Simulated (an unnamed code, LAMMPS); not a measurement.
**A ladder of settings on Ni53Al47 (at. %) with crystalline order left by the classical run (60 atoms)**

Aim: see how far forces, energy and pressure of Ni53Al47 (at. %) with crystalline order left by the classical run (60 atoms) move when the settings change, and what each change costs. A setting counts as converged where the r.m.s. difference of forces stays under 1 % of the r.m.s. force.

Main program and level: unnamed code; Kohn-Sham DFT, PBE, PAW (set soft_2), plane waves.

### Step 1. Set-up

The cell holds 60 atoms: 32 Ni and 28 Al. Its edges and angles: a = 9.169 Å, b = 9.169 Å, c = 9.169 Å, α = 90.0°, β = 90.0°, γ = 90.0°. 60 atoms (32 Ni, 28 Al) placed at random at 4.73 g/cm³, melted at 2400 K for 10 ps at fixed volume with the EAM Ni-Al-H potential (Angelo, Moody and Baskes, Modell. Simul. Mater. Sci. Eng. 3, 289 (1995)). Quenched from 2400 K to 300 K at 5 K/ps and zero pressure, held 5 ps, then minimised at fixed cell.

What the set-up can't give: The quench rate of 5 K/ps far exceeds what a furnace or splat quench reaches, so expect more defects and frozen-in strain than in a real sample. The starting topology of bonds comes from the classical model, and needn't be the one that DFT or experiment would give.

### Step 2. How the cell was made

A classical potential supplies the starting structure, since it reaches far longer times than DFT.

This step: classical MD, EAM Ni-Al-H potential (Angelo, Moody and Baskes, Modell. Simul. Mater. Sci. Eng. 3, 289 (1995)) (LAMMPS 22 Jul 2025 - Update 4).

Input file in.lmp:

```
# melt-quench of Ni32Al28
units metal
atom_style atomic
boundary p p p
region box block 0 9.7400 0 9.7400 0 9.7400
create_box 2 box
mass 1 58.6934   # Ni
mass 2 26.9815   # Al
create_atoms 1 random 32 82520 NULL overlap 1.79 maxtry 2000
create_atoms 2 random 28 82527 NULL overlap 1.79 maxtry 2000
pair_style eam/alloy
pair_coeff * * NiAlH_jea.eam.alloy Ni Al
neigh_modify delay 0 every 1 check yes
thermo_style custom step time temp pe press density
thermo_modify norm yes
timestep 0.002
thermo 100
min_style cg
minimize 1e-4 1e-4 200 2000
reset_timestep 0
velocity all create 2400 82521 mom yes dist gaussian
fix lim all nve/limit 0.05
fix lan all langevin 2400 2400 0.2 82522 zero yes
thermo 500
run 1000 post no
unfix lim
unfix lan
thermo 833
fix md all nvt temp 2400 2400 0.2
run 5000 post no
unfix md
thermo 21000
fix md all npt temp 2400 300 0.2 iso 0 0 2
run 210000 post no
unfix md
thermo 1250
fix md all npt temp 300 300 0.2 iso 0 0 2
run 2500 post no
unfix md
thermo 100
min_style cg
minimize 0 1e-3 2000 20000
write_dump all custom glass.dump id type xs ys zs modify sort id
```

Command:

```console
> lmp -in in.lmp -log none -nocite
```

Numbers of over 12 decimals in the logs are rounded to 6 here.

The log of the run:

```text
LAMMPS (22 Jul 2025 - Update 4)
Created orthogonal box = (0 0 0) to (9.74 9.74 9.74)
Created 32 atoms
Created 28 atoms
   Step          Time           Temp          PotEng         Press         Density
         0   0              0             -2.7100433      287184.79      4.733949
        58   0.116          0             -4.1244948     -96121.883      4.733949
Minimization stats:
  Stopping criterion = energy tolerance
  Energy initial, next-to-last, final =
     -2.71004333798624  -4.12408975154064  -4.12449479264838
  Force two-norm initial, final = 53.726745 0.48188329
[... 33 lines left out ...]
    217500   435            303.14976     -4.2798288     -10449.118      5.7088529
    218500   437            305.62913     -4.2758794     -15927.747      5.6737579
   Step          Time           Temp          PotEng         Press         Density
    218500   437            305.62913     -4.2758794     -15927.747      5.6737579
    218565   437.13         305.62913     -4.3161586     -34109.629      5.6737579
Minimization stats:
  Stopping criterion = force tolerance
  Energy initial, next-to-last, final =
     -4.27587937373532  -4.31615864744855  -4.31615864929602
  Force two-norm initial, final = 5.7915784 0.00097011591
  Iterations, force evaluations = 65 129
```

### Step 3. Plane-wave single point

This run is the reference for what follows, at a cutoff of 420 eV.

Input file input.yaml:

```yaml
crystal:
  lattice:
    - [9.16945, 0.0, 0.0]
    - [0.0, 9.16945, 0.0]
    - [0.0, 0.0, 9.16945]
  atoms:
    - { symbol: Ni, position: [0.61705, 0.89376, 0.95773], spin: 0.6 }
    - { symbol: Ni, position: [0.15801, 0.70118, 0.5137], spin: 0.6 }
    - { symbol: Ni, position: [0.36253, 0.77428, 0.00992], spin: 0.6 }
    - { symbol: Ni, position: [0.14516, 0.39197, 0.74726], spin: 0.6 }
    - { symbol: Ni, position: [0.63602, 0.69032, 0.55006], spin: 0.6 }
    - { symbol: Ni, position: [0.73432, 0.72883, 0.28305], spin: 0.6 }
    - { symbol: Ni, position: [0.83968, 0.29657, 0.53034], spin: 0.6 }
    - { symbol: Ni, position: [0.3134, 0.79178, 0.74647], spin: 0.6 }
    - { symbol: Ni, position: [0.42868, 0.08806, 0.3598], spin: 0.6 }
    - { symbol: Ni, position: [0.02886, 0.11154, 0.10538], spin: 0.6 }
    - { symbol: Ni, position: [0.63898, 0.42976, 0.66876], spin: 0.6 }
    - { symbol: Ni, position: [0.65876, 0.95209, 0.43091], spin: 0.6 }
    - { symbol: Ni, position: [0.29367, 0.25901, 0.03678], spin: 0.6 }
    - { symbol: Ni, position: [0.17198, 0.96313, 0.41306], spin: 0.6 }
    - { symbol: Ni, position: [0.38349, 0.0215, 0.89295], spin: 0.6 }
    - { symbol: Ni, position: [0.64114, 0.14966, 0.82815], spin: 0.6 }
    - { symbol: Ni, position: [0.00297, 0.85851, 0.21489], spin: 0.6 }
    - { symbol: Ni, position: [0.79474, 0.23321, 0.04366], spin: 0.6 }
    - { symbol: Ni, position: [0.8951, 0.26225, 0.78676], spin: 0.6 }
    - { symbol: Ni, position: [0.32431, 0.0538, 0.62749], spin: 0.6 }
    - { symbol: Ni, position: [0.21551, 0.46869, 0.2117], spin: 0.6 }
    - { symbol: Ni, position: [0.80267, 0.49299, 0.12028], spin: 0.6 }
    - { symbol: Ni, position: [0.80629, 0.78086, 0.74455], spin: 0.6 }
    - { symbol: Ni, position: [0.07933, 0.63101, 0.05162], spin: 0.6 }
    - { symbol: Ni, position: [0.14025, 0.13647, 0.84855], spin: 0.6 }
    - { symbol: Ni, position: [0.69073, 0.21214, 0.30411], spin: 0.6 }
    - { symbol: Ni, position: [0.9447, 0.33088, 0.26642], spin: 0.6 }
    - { symbol: Ni, position: [0.88048, 0.56074, 0.58148], spin: 0.6 }
    - { symbol: Ni, position: [0.53431, 0.12477, 0.09421], spin: 0.6 }
    - { symbol: Ni, position: [0.45592, 0.5963, 0.36104], spin: 0.6 }
    - { symbol: Ni, position: [0.81896, 0.04315, 0.63062], spin: 0.6 }
    - { symbol: Ni, position: [0.3497, 0.31216, 0.50336], spin: 0.6 }
    - { symbol: Al, position: [0.03747, 0.36299, 0.00386] }
    - { symbol: Al, position: [0.40269, 0.83354, 0.48669] }
    - { symbol: Al, position: [0.58629, 0.18692, 0.56051] }
    - { symbol: Al, position: [0.37816, 0.55184, 0.61845] }
    - { symbol: Al, position: [0.5563, 0.66007, 0.81934] }
    - { symbol: Al, position: [0.70359, 0.47384, 0.38597] }
    - { symbol: Al, position: [0.39163, 0.27133, 0.77294] }
    - { symbol: Al, position: [0.45824, 0.34578, 0.24973] }
    - { symbol: Al, position: [0.24225, 0.7322, 0.25576] }
    - { symbol: Al, position: [0.27667, 0.00672, 0.14422] }
    - { symbol: Al, position: [0.92242, 0.081, 0.37327] }
    - { symbol: Al, position: [0.10525, 0.43774, 0.48149] }
    - { symbol: Al, position: [0.8937, 0.81454, 0.48447] }
    - { symbol: Al, position: [0.18956, 0.21747, 0.30431] }
    - { symbol: Al, position: [0.76564, 0.99, 0.16543] }
    - { symbol: Al, position: [0.29939, 0.51914, 0.93648] }
    - { symbol: Al, position: [0.08206, 0.18199, 0.58919] }
    - { symbol: Al, position: [0.57759, 0.36996, 0.96636] }
    - { symbol: Al, position: [0.87223, 0.01435, 0.89222] }
    - { symbol: Al, position: [0.82588, 0.5109, 0.84697] }
    - { symbol: Al, position: [0.55758, 0.61298, 0.10958] }
    - { symbol: Al, position: [0.07741, 0.91938, 0.6744] }
    - { symbol: Al, position: [0.12374, 0.88121, 0.95109] }
    - { symbol: Al, position: [0.56695, 0.92477, 0.69689] }
    - { symbol: Al, position: [0.51246, 0.87023, 0.21718] }
    - { symbol: Al, position: [0.06931, 0.64858, 0.76994] }
    - { symbol: Al, position: [0.83904, 0.74603, 0.01946] }
    - { symbol: Al, position: [0.97614, 0.60148, 0.30334] }
magnetization:
  spin_polarized: true
kpoints:
  mp_grid: { grid: [2, 2, 2] }
hamiltonian:
  xc: pbe
scf:
  occupations: { method: methfessel_paxton, width: 0.15 }
  lower_state_search: "off"
output:
  forces: true
  stress: true
  populations: true
  dos:
    method: { smearing: { sigma: 0.08 } }
    de: 0.1
    projected: { site_lists: { Al: [Al], Ni: [Ni] } }
  eigenvalues: true
  write_density: true
  write_potential: true
  volumetric_format: npy
  elf: true
```

Command:

```console
> dft run input.yaml --threads 8 --pin off --max-ram 15872MiB --backend cpu --events-out ev --progress --plain --runs-dir out
```

The log of the run:

```text
Engine: dft, aarch64-unknown-linux-gnu
Pseudopotentials: kind: paw
Pseudopotential: Ni, paw, valence charge 18, recommended cutoff 420 eV (normal), Ni.paw
Pseudopotential: Al, paw, valence charge 3, recommended cutoff 420 eV (normal), Al.paw
[... 5 lines on functional and potentials left out ...]
Crystal: 60 atoms, lattice volume = 770.956 Å³
Basis set: ecut = 420 eV, 15155 PW (Γ), exchange–correlation on 128×128×128 points (8 copies of the dense FFT grid, shifted against one another)
Bands: 408, of which v1, the nominal top of the filled ones, is band 330 counted from 1 (329 counted from 0)
Symmetry: 1 space group operations
Space group: P1 (ITA 1), of the structure as read, at distance tolerance 9.2e-5 Å
Magnetic group: BNS 1.1 (UNI 1), of the structure as read, at distance tolerance 9.2e-5 Å
k-points: 8
[... 5 lines on functional and potentials left out ...]
Initial density: superposition of atomic densities (chi_scale 0.1, normalization cell)
Starting moments: Σ|m| = 19.2 μB on 32 of 60 sites
Initial wavefunctions: pseudopotential atomic-orbital guess
Functional: x = pbe(κ = 0.804, μ = 0.219515), c = pbe(β = 0.066725)
SCF iter   1: F=—  HF=-201962.804896 eV  |F-HF|=—  |Δ(HF+E_count)|=         —  Δρ=1.03e-1 (↑2.92e-2 ↓1.03e-1)  dr2=1.38e2  dr2_m=1.12e1  M=4.215 μB ∫|m|=5.141 μB  β_m=0.30  ethr=3.10e-3  ⟨swp⟩=5.5  Hψ=24468  notcnv=0  defer=280
preconditioner: auto → Kerker (q_TF=auto, 2.659 Å⁻¹)  [metal: Δε(μ)=0.013 eV  Ē_g=6.982 eV  σ=0.150 eV  W_gap=0.07  n_scr=250 (ndim 8)  ℏωp=26.9 eV  f_vac=0.000  D(μ)=25.83/eV (n_scr^D=178)]
spin=Collinear: Kerker preconditioning applied to the charge; magnetization (m = ρ↑ − ρ↓) channel mixes plain (no charge-response kernel on spin).
SCF iter   2: F=—  HF=-201952.844826 eV  |F-HF|=—  |Δ(HF+E_count)|=    9.96e0  S|Δr|=    0.00e0  Δρ=4.12e-2 (↑4.12e-2 ↓2.08e-2)  dr2=1.56e1  dr2_m=4.13e0  M=5.237 μB ∫|m|=6.575 μB  β_m=0.30  ethr=3.10e-3  ⟨swp⟩=3.8  Hψ=12784  notcnv=0  defer=1012
SCF iter   3: F=—  HF=-201950.159169 eV  |F-HF|=—  |Δ(HF+E_count)|=    2.69e0  S|Δr|=    0.00e0  Δρ=3.48e-2 (↑1.65e-2 ↓3.48e-2)  dr2=2.03e1  dr2_m=3.31e0  M=3.896 μB ∫|m|=5.065 μB  β_m=0.30  ethr=2.37e-3  ⟨swp⟩=2.7  Hψ=9735  notcnv=0  defer=994
SCF iter   4: F=—  HF=-201947.034496 eV  |F-HF|=—  |Δ(HF+E_count)|=    3.12e0  S|Δr|=    0.00e0  Δρ=3.72e-2 (↑3.20e-2 ↓3.72e-2)  dr2=2.78e1  dr2_m=1.79e0  M=4.083 μB ∫|m|=5.321 μB  β_m=0.30  ethr=2.37e-3  ⟨swp⟩=3.3  Hψ=9364  notcnv=0  defer=994
SCF iter   5: F=—  HF=-201946.044139 eV  |F-HF|=—  |Δ(HF+E_count)|=   9.90e-1  S|Δr|=    0.00e0  Δρ=2.48e-2 (↑2.48e-2 ↓1.25e-2)  dr2=6.18e0  dr2_m=1.05e0  M=3.614 μB ∫|m|=4.744 μB  β_m=0.30  ethr=2.37e-3  ⟨swp⟩=2.1  Hψ=7675  notcnv=0  defer=990
SCF iter   6: F=—  HF=-201945.996592 eV  |F-HF|=—  |Δ(HF+E_count)|=   4.75e-2  S|Δr|=    0.00e0  Δρ=1.97e-2 (↑1.97e-2 ↓3.91e-3)  dr2=2.29e0  dr2_m=7.44e-1  M=3.152 μB ∫|m|=4.203 μB  β_m=0.30  ethr=9.36e-4  ⟨swp⟩=2.0  Hψ=5684  notcnv=0  defer=990
SCF iter   7: F=—  HF=-201946.049589 eV  |F-HF|=—  |Δ(HF+E_count)|=   5.30e-2  S|Δr|=    0.00e0  Δρ=1.42e-2 (↑1.42e-2 ↓4.50e-3)  dr2=7.99e-1  dr2_m=5.55e-1  M=2.723 μB ∫|m|=3.686 μB  β_m=0.30  ethr=3.47e-4  ⟨swp⟩=1.0  Hψ=5538  notcnv=0  defer=990
SCF iter   8: F=—  HF=-201946.075151 eV  |F-HF|=—  |Δ(HF+E_count)|=   2.56e-2  S|Δr|=    0.00e0  Δρ=1.11e-2 (↑1.11e-2 ↓4.83e-3)  dr2=3.96e-1  dr2_m=4.08e-1  M=2.377 μB ∫|m|=3.258 μB  β_m=0.30  ethr=1.21e-4  ⟨swp⟩=1.0  Hψ=5538  notcnv=0  defer=990
SCF iter   9: F=—  HF=-201945.979366 eV  |F-HF|=—  |Δ(HF+E_count)|=   9.58e-2  S|Δr|=    0.00e0  Δρ=8.21e-3 (↑5.22e-3 ↓8.21e-3)  dr2=6.46e-2  dr2_m=3.07e-1  M=2.064 μB ∫|m|=2.856 μB  β_m=0.30  ethr=6.00e-5  ⟨swp⟩=2.5  Hψ=9911  notcnv=0  defer=990
SCF iter  10: F=—  HF=-201946.021133 eV  |F-HF|=—  |Δ(HF+E_count)|=   4.18e-2  S|Δr|=    0.00e0  Δρ=7.48e-3 (↑4.03e-3 ↓7.48e-3)  dr2=6.73e-2  dr2_m=2.28e-1  M=1.810 μB ∫|m|=2.524 μB  β_m=0.30  ethr=9.79e-6  ⟨swp⟩=1.1  Hψ=6533  notcnv=0  defer=989
[...]
spin-set hold released at iteration 11 (site moments contracting): the magnetisation degrees of freedom join the quasi-Newton model from the next iteration; the mixer history was flushed
[...]
SCF iter  38: F=-201946.118076 eV  HF=-201946.118076 eV  |F-HF|=1.35e-8  |Δ(HF+E_count)|=   1.45e-8  S|Δr|=    0.00e0  Δρ=1.21e-6 (↑1.12e-6 ↓1.21e-6)  dr2=1.45e-8  dr2_m=5.96e-9  M=-0.000 μB ∫|m|=0.000 μB  β_m=0.30  ethr=1.52e-11  ⟨swp⟩=13.0  Hψ=49269  notcnv=0
iter 39 did not close the SCF: its close was put off for a magnetic moment that had not settled (scf_convergence_deferred on its scf_iter line)
SCF iter  39: F=-201946.118076 eV  HF=-201946.118076 eV  |F-HF|=1.66e-8  |Δ(HF+E_count)|=  3.78e-10  S|Δr|=    0.00e0  Δρ=1.31e-6 (↑1.04e-6 ↓1.31e-6)  dr2=1.86e-8  dr2_m=4.58e-9  M=-0.000 μB ∫|m|=0.000 μB  β_m=0.36  ethr=2.20e-12  ⟨swp⟩=5.0  Hψ=31830  notcnv=0
iter 40 did not close the SCF: its close was put off for a magnetic moment that had not settled (scf_convergence_deferred on its scf_iter line)
SCF iter  40: F=-201946.118076 eV  HF=-201946.118076 eV  |F-HF|=4.75e-8  |Δ(HF+E_count)|=   2.71e-9  S|Δr|=    0.00e0  Δρ=1.89e-6 (↑1.89e-6 ↓9.95e-7)  dr2=4.92e-8  dr2_m=3.20e-9  M=-0.000 μB ∫|m|=0.000 μB  β_m=0.31  ethr=2.20e-12  ⟨swp⟩=5.0  Hψ=32683  notcnv=0
iter 41 did not close the SCF: its close was put off for a magnetic moment that had not settled (scf_convergence_deferred on its scf_iter line)
SCF iter  41: F=-201946.118076 eV  HF=-201946.118076 eV  |F-HF|=4.21e-8  |Δ(HF+E_count)|=   1.40e-9  S|Δr|=    0.00e0  Δρ=1.35e-6 (↑1.35e-6 ↓1.31e-6)  dr2=4.30e-8  dr2_m=1.74e-9  M=-0.000 μB ∫|m|=0.000 μB  β_m=0.24  ethr=2.20e-12  ⟨swp⟩=5.0  Hψ=32761  notcnv=0
iter 42 did not close the SCF: its close was put off for a magnetic moment that had not settled (scf_convergence_deferred on its scf_iter line)
SCF iter  42: F=-201946.118076 eV  HF=-201946.118076 eV  |F-HF|=2.48e-8  |Δ(HF+E_count)|=  9.90e-10  S|Δr|=    0.00e0  Δρ=1.17e-6 (↑8.43e-7 ↓1.17e-6)  dr2=2.60e-8  dr2_m=1.11e-9  M=0.000 μB ∫|m|=0.000 μB  β_m=0.19  ethr=2.20e-12  ⟨swp⟩=5.0  Hψ=31582  notcnv=0
SCF iter  43: F=-201946.118076 eV  HF=-201946.118076 eV  |F-HF|=1.48e-9  |Δ(HF+E_count)|=  2.33e-10  S|Δr|=    0.00e0  Δρ=3.89e-7 (↑3.89e-7 ↓2.93e-7)  dr2=1.43e-9  dr2_m=5.25e-10  M=0.000 μB ∫|m|=0.000 μB  ethr=2.20e-12  ⟨swp⟩=5.0  Hψ=31859  notcnv=0
WARN: the starting moments were not kept: the SCF closed with an absolute magnetisation of 1.0e-4 μB, where they sum to 19.2 μB in size (32 sites). That is at most 0.1 of that sum. Measured as dr2_m measures the in/out step, that magnetisation stands 1.4e-9 eV from none, [...]
SCF 1 converged in 43 iterations: F = -201946.118076 eV  dr2 = 1.43e-9
  greatest PAW one-centre occupation: 1.001 electrons in one spin orbital (limit 2), on the Ni atom at site 3 (counted from 0), in its partial waves of l = 1
this state was not tested for a lower state beside it, because cold or Methfessel-Paxton smearing, or corrected tetrahedra, fill the levels in a way that the test cannot read (fill_not_monotonic; see scf.lower_state_search)
SCF converged after 43 iterations
Magnetization: 0.0000 μB (330.0000 up, 330.0000 down)
Absolute magnetization: 0.0001 μB (∫|ρ↑−ρ↓|, with the PAW one-centre terms)
Spin contamination: 0.0000 ħ² per cell (⟨S²⟩ above its minimum at these occupations)
Per-site moments (μB) at R_I (Å): [(-1.8770879180137097e-6, 1.011458), (-1.0526698534769707e-6, 1.023499), (1.6944674161048203e-6, 1.014329), (3.772228191936897e-8, 1.015743), (5.950999549978989e-6, 1.035961), [...]
Free energy (F): -201946.118076 eV
Harris-Foulkes:  -201946.118076 eV  (|F-HF|=1.48e-9)
Internal energy: -201946.116699 eV  (E = F + TS)
E sigma→0 (E₀):  -201946.117732 eV
Entropy (-TS):   -0.001377 eV (-0.023 meV/atom)
Fermi energy:    12.807400 eV
Step filling:    the computed levels leave a gap of 0.0115 eV = 0.1 smearing widths at the electron count; against every level under it full and every level over it empty, smearing changes F+E_penalty+E_count by -1.074 meV and its σ→0 estimate by -0.729 meV
--- Per-component energies (eV) ---
  E_band       = -11412.831438
  E_kinetic    = 9758.688398
  E_local      = -155655.384401  (includes V_loc(G=0)·N_el)
  E_nonlocal   = 20686.081032
  E_hartree    = 67601.623024
  E_xc         = -3840.839297
  E_vxc        = -4329.033886  (∫ρ·V_xc dr)
  E_paw        = -65325.084956  (= ΣΔE_a)
  E_vpaw       = -17076.431681  (= ΣTr[D̂ρ^β])
  E_aug_tail   = 0.016114  (compensation charges beyond the density's cutoff)
  E_ewald      = -75171.216614
  E_smearing   = -0.001377  (= −TS)
  E_closure    = 0.000000  (closes the sum)
  Σ components = -201946.118076   (vs F -201946.118076, Δ=0.00e0)
--- Forces (eV/Å), atoms counted from 1 ---
  atom   1  Ni     0.47641943    -0.38462605     0.10720367
  atom   2  Ni    -0.25410204    -0.05165401     0.00208681
  atom   3  Ni     0.23424611    -0.28181407     0.43012931
  atom   4  Ni     0.26042125     0.22667365    -0.15952841
  atom   5  Ni    -0.46605497     0.10499682     0.13367650
  atom   6  Ni    -0.00484473    -0.25108191    -0.37547299
  atom   7  Ni     0.29826158    -0.16528140    -0.34558625
  atom   8  Ni    -0.14666844    -0.25136063    -0.21794298
  atom   9  Ni    -0.17174556    -0.07284174    -0.16107052
  atom  10  Ni     0.29149259    -0.35847856    -0.00472062
  atom  11  Ni    -0.47925104     0.18915964     0.50845526
  atom  12  Ni     0.13104678    -0.20369665    -0.19034822
  atom  13  Ni     0.30477098     0.33499622    -0.06215710
  atom  14  Ni    -0.30505860     0.32899061    -0.22358805
[...]
atom  59  Al    -0.04431273    -0.44641352     0.37098884
  atom  60  Al    -0.28997610     0.20996828    -0.67640205
  max |Σ_I F_I| component: 4.04e-6 eV/Å
--- Stress (GPa, compression-positive) ---
       -7.396354      -1.553225       3.633420
       -1.553225      -1.201010       1.187200
        3.633420       1.187200      -3.102708
  P = ⅓ Tr σ = -3.9000 GPa (-39.000 kbar)
--- Band table (eV; the first three rows and the last of 16) ---
  k-point 0 ↑: bands = ["-90.3955", "-90.3463", "-90.3448", "-90.3188", [... 392 levels ...], "19.2109", "19.2673", "19.3564", "19.4053", "19.4702", "19.5407", "19.5455", "19.6386", "19.7226", "19.8049", "19.8444", "19.9678"]
[...]
--- Löwdin populations: 60 sites ---
  site symbol       q [e]    m [muB]
     0     Ni     17.5382    -0.0000
     1     Ni     17.5094    -0.0000
     2     Ni     17.5490     0.0000
[...]
59     Al      3.3399     0.0000
  spilling = 0.008567 (of n_electrons = 660.000000)
```

Elapsed: 5.7 min, on 8 threads of Arm Neoverse V1, shared host; peak memory 11 GiB.

The column dr2 measures how far the density is from self-consistency, as an energy; F and HF (Harris–Foulkes) agree once it is small.

The program notes that starting moments were not kept and the stability of the SCF solution was not settled.

The run gave:

* free energy: -201946.1181 eV
* free energy per atom: -3365.7686 eV/atom
* SCF cycles: 43
* pressure: -3.9 GPa
* r.m.s. force component: 0.2827 eV/Å
* longest force: 0.8799 eV/Å
* Fermi energy: 12.81 eV
* levels partly filled by over 2 per cent: 62
* spilling of the projection: 0.008567

The r.m.s. force component of 0.28 eV/Å and the pressure of -3.9 GPa set the scale for the differences below.

[end of part 1 of 3]

[Logs are printed without paths, hosts, clocks, repeated set-up lines and the standing remarks that a program may print on its own settings, such as how far it seeks lower states.]

[Hosts, paths, dates, database ids (printed as entryN), source tags and the programs' standing remarks are cut or masked in the printed files.]
